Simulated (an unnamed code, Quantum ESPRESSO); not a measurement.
# KTaO3, cubic perovskite type, strained in the (001) plane: the gap on the mesh at a withheld member of a series

Method. Quantum ESPRESSO 7.5, PBE, JTH PAW. The cubic cell is relaxed first; each member is held at its strain in the plane while the axis along [001] relaxes. pwcond (ikind = 0) gives the complex bands along [001] at three points across. Fixed occupations. The series steps biaxial strain in the plane.

```
biaxial strain in the plane  gap on the mesh (eV)
                       -4 %                 2.203
                       -3 %                 2.189
                       -2 %                 2.172
                       -1 %                 2.152
                        0 %                 2.129
                        1 %                 2.067
                        2 %                 2.005
                        3 %                 1.942
```

One more run was made and is withheld. What is the gap on the mesh at 4 %?

By hand: The rows at 2 % and 3 % give a slope of (1.942 − (2.005))/(3 − (2)) = −0.063, so a straight line gives 1.879 eV. A parabola through these and the row at 1 % gives 1.878 eV.

**Check.** 1.880 eV. The line misses by −0.001 and the parabola by −0.002 eV. Both misses are under 5 % of the step from the nearer row.

Caveats: Atoms keep their symmetric sites, so polar or tilted distortions are left out; semilocal gaps and decay constants are too small; no spin-orbit coupling; three points across.

Wall times in the study that this comes from, which may hold more runs than are used here (PBE, KTaO3, 5 atoms), all on 4 MPI ranks of Intel Xeon Platinum 8559C (Emerald Rapids), shared host:

| program | run | k-mesh | cutoff | runs | wall time |
| --- | --- | --- | --- | --- | --- |
| Quantum ESPRESSO's pw.x | cell relaxation | 6×6×6 | 56 Ry | 9 | 34 to 98 s each |
| Quantum ESPRESSO's pw.x | SCF | 6×6×6 | 45 Ry | 9 | 10 to 19 s each |
| Quantum ESPRESSO's pwcond.x | complex bands | – | – | 9 | 2 to 2.3 min each |

Each time is that of one step. Some steps read the files of earlier runs, which need not all be listed here.

[Logs are printed without paths, hosts, clocks, repeated set-up lines and the standing remarks that a program may print on its own settings, such as how far it seeks lower states.]
